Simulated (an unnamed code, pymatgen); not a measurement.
# Powder patterns of ZnCr3C with pymatgen

Aim: the powder lines of ZnCr3C, from the structure by a short script. A made-up structure: cell and coordinates come from a PBEsol relaxation of a made-up starting structure.

Library: pymatgen 2026.9.24; kinematic powder X-ray diffraction, neutral independent atoms without anomalous dispersion, Lorentz-polarisation factor of an unpolarised beam without monochromator. For the neutron runs: kinematic powder neutron diffraction, constant wavelength, bound coherent scattering lengths of natural elements, Lorentz factor 1/(sin² θ cos θ), nuclear scattering alone.

## Run 1: Cu Kα1 X-rays, λ = 1.54056 Å

POSCAR:

```
sample
1.0
    3.8043980900     0.0000000000     0.0000000000
    0.0000000000     3.8043980900     0.0000000000
    0.0000000000     0.0000000000     3.8043980900
Zn Cr C
1 3 1
Direct
0.00000000 0.00000000 0.00000000
0.50000000 0.00000000 0.50000000
0.50000000 0.50000000 0.00000000
0.00000000 0.50000000 0.50000000
0.50000000 0.50000000 0.50000000
```

File run.py:

```python
from pymatgen.analysis.diffraction.xrd import XRDCalculator
from pymatgen.core import Structure

s = Structure.from_file("POSCAR")
print(s.composition.formula, "|", len(s), "sites | density %.3f g/cm^3" % s.density)
calc = XRDCalculator(wavelength="CuKa1", debye_waller_factors={"Zn": 0.37, "Cr": 0.47, "C": 0.68})
pat = calc.get_pattern(s, two_theta_range=(10, 80))
print("2theta      d       I   hkl x multiplicity")
for tt, d, i, hkls in zip(pat.x, pat.d_hkls, pat.y, pat.hkls):
    if i >= 1:
        print("%7.3f %7.4f %7.2f  " % (tt, d, i) + " ".join("(" + " ".join(map(str, h["hkl"])) + ")x%d" % h["multiplicity"] for h in hkls))
```

```console
$ python run.py
```

```text
Zn1 Cr3 C1 | 5 sites | density 7.039 g/cm^3
2theta      d       I   hkl x multiplicity
 33.278  2.6901    4.54  (1 1 0)x12
 41.059  2.1965  100.00  (1 1 1)x8
 47.775  1.9022   54.09  (2 0 0)x6
 59.465  1.5531    1.57  (2 1 1)x24
 69.874  1.3451   28.77  (2 2 0)x12
```

Time and hardware: 1.3 s on 4 threads of Intel(R) Xeon(R) Platinum 8559C (Emerald Rapids) (shared host), peak memory 0.16 GiB.

5 lines are printed; the strongest is 111 at 41.06° (d = 2.196 Å).

## Run 2: neutrons of λ = 1.622 Å

Contents of sample.cif:

```cif
data_sample
_cell_length_a 3.80440
_cell_length_b 3.80440
_cell_length_c 3.80440
_cell_angle_alpha 90.0000
_cell_angle_beta 90.0000
_cell_angle_gamma 90.0000
_space_group_name_H-M_alt 'Pm-3m'
_space_group_IT_number 221
loop_
_space_group_symop_operation_xyz
  'x,y,z'
  '-x,-y,-z'
  '-y,x,z'
  'y,-x,-z'
  '-x,-y,z'
  'x,y,-z'
  'y,-x,z'
  '-y,x,-z'
  'x,-y,-z'
  '-x,y,z'
  '-y,-x,-z'
  'y,x,z'
  '-x,y,-z'
  'x,-y,z'
  'y,x,-z'
  '-y,-x,z'
  'z,x,y'
  '-z,-x,-y'
  'z,-y,x'
  '-z,y,-x'
  'z,-x,-y'
  '-z,x,y'
  'z,y,-x'
  '-z,-y,x'
  '-z,x,-y'
  'z,-x,y'
  '-z,-y,-x'
  'z,y,x'
  '-z,-x,y'
  'z,x,-y'
  '-z,y,x'
  'z,-y,-x'
  'y,z,x'
  '-y,-z,-x'
  'x,z,-y'
  '-x,-z,y'
  '-y,z,-x'
  'y,-z,x'
  '-x,z,y'
  'x,-z,-y'
  '-y,-z,x'
  'y,z,-x'
  '-x,-z,-y'
  'x,z,y'
  'y,-z,-x'
  '-y,z,x'
  'x,-z,y'
  '-x,z,-y'
loop_
_atom_site_label
_atom_site_type_symbol
_atom_site_fract_x
_atom_site_fract_y
_atom_site_fract_z
_atom_site_occupancy
  Zn1 Zn 0.000000 0.000000 0.000000 1
  Cr1 Cr 0.500000 0.000000 0.500000 1
  C1 C 0.500000 0.500000 0.500000 1
```

run.py:

```python
from pymatgen.analysis.diffraction.neutron import NDCalculator
from pymatgen.core import Structure

s = Structure.from_file("sample.cif")
print(s.composition.formula, "|", len(s), "sites | density %.3f g/cm^3" % s.density)
calc = NDCalculator(wavelength=1.622, debye_waller_factors={"Zn": 0.36, "Cr": 0.54, "C": 0.7})
pat = calc.get_pattern(s, two_theta_range=(10, 120))
print("two_theta,d_spacing,intensity,reflections")
for tt, d, i, hkls in zip(pat.x, pat.d_hkls, pat.y, pat.hkls):
    if i < 0.1:
        continue
    print(f"{tt:.3f},{d:.4f},{i:.2f}," + " ".join("(" + " ".join(map(str, h["hkl"])) + ")x%d" % h["multiplicity"] for h in hkls))
```

```console
$ python run.py
```

```text
Zn1 Cr3 C1 | 5 sites | density 7.039 g/cm^3
two_theta,d_spacing,intensity,reflections
24.617,3.8044,14.37,(1 0 0)x6
35.092,2.6901,52.39,(1 1 0)x12
43.336,2.1965,31.34,(1 1 1)x8
50.472,1.9022,95.03,(2 0 0)x6
56.937,1.7014,11.12,(2 1 0)x24
62.956,1.5531,36.23,(2 1 1)x24
74.163,1.3451,100.00,(2 2 0)x12
79.512,1.2681,7.67,(3 0 0)x6 (2 2 1)x24
84.771,1.2031,23.30,(3 1 0)x24
89.986,1.1471,30.72,(3 1 1)x24
95.200,1.0982,48.81,(2 2 2)x8
100.459,1.0552,4.42,(3 2 0)x24
105.808,1.0168,37.84,(3 2 1)x48
117.012,0.9511,32.90,(4 0 0)x6
```

It took 1.1 s on 4 threads of Intel(R) Xeon(R) Platinum 8559C (Emerald Rapids), with other jobs on the host, peak memory 0.16 GiB.

14 lines are printed; the strongest is 220 at 74.16° (d = 1.345 Å).

## Run 3: X-rays of λ = 1.2398 Å

Contents of run.py:

```python
from pymatgen.analysis.diffraction.xrd import XRDCalculator
from pymatgen.core import Lattice, Structure

s = Structure.from_spacegroup(
    "Pm-3m", Lattice.cubic(3.8044),
    ["Zn", "Cr", "C"],
    [[0, 0, 0],
     [0.5, 0, 0.5],
     [0.5, 0.5, 0.5]], tol=1e-3)
print(s.composition.formula, "|", len(s), "sites | density %.3f g/cm^3" % s.density)
calc = XRDCalculator(wavelength=1.2398, debye_waller_factors={"Zn": 1.36, "Cr": 1.0, "C": 1.7})
pat = calc.get_pattern(s, two_theta_range=(10, 95))
print("2theta      d       I   hkl x multiplicity")
for tt, d, i, hkls in zip(pat.x, pat.d_hkls, pat.y, pat.hkls):
    if i >= 0.1:
        print("%7.3f %7.4f %7.2f  " % (tt, d, i) + " ".join("(" + " ".join(map(str, h["hkl"])) + ")x%d" % h["multiplicity"] for h in hkls))
```

```console
$ python run.py
```

```text
Zn1 Cr3 C1 | 5 sites | density 7.039 g/cm^3
2theta      d       I   hkl x multiplicity
 26.645  2.6901    4.18  (1 1 0)x12
 32.786  2.1965  100.00  (1 1 1)x8
 38.039  1.9022   53.52  (2 0 0)x6
 42.735  1.7014    0.23  (2 1 0)x24
 47.047  1.5531    1.18  (2 1 1)x24
 54.887  1.3451   26.36  (2 2 0)x12
 62.031  1.2031    0.36  (3 1 0)x24
 65.425  1.1471   22.02  (3 1 1)x24
 68.728  1.0982    6.75  (2 2 2)x8
 75.132  1.0168    0.29  (3 2 1)x48
 81.351  0.9511    2.48  (4 0 0)x6
 87.468  0.8967    0.10  (4 1 1)x24 (3 3 0)x12
 90.511  0.8728    5.84  (3 3 1)x24
 93.556  0.8507    5.98  (4 2 0)x24
```

Run time: 1.1 s on 4 threads of Intel(R) Xeon(R) Platinum 8559C (Emerald Rapids), with other jobs on the host, peak memory 0.17 GiB.

14 lines are printed; the strongest is 111 at 32.79° (d = 2.196 Å).

**Reading.** The cell of run 1 is cubic, Pm-3m. In the true structure no condition holds for general hkl: the lattice is primitive. The space group sets no further condition on zones or rows. Absences alone leave P23, Pm-3, P432, P-43m and Pm-3m; intensities must choose among them. Among the listed lines only 111 breaks h+k+l=2n and only 110 and 211 break h, k, l all odd or all even, so the primitive lattice rests on few lines. The listed lines don't settle it: they also obey conditions that the true group lacks (for one, 0kl: k+l=2n), since the lines that break them are weak, overlapped or out of range. Groups such as Pn-3, Pn-3m, P2_13 and P4_232, each with conditions of its own, can't be excluded from this list.

[Logs are printed without paths, hosts, clocks, repeated set-up lines and the standing remarks that a program may print on its own settings, such as how far it seeks lower states.]

[A formula made up here can match a known compound.]
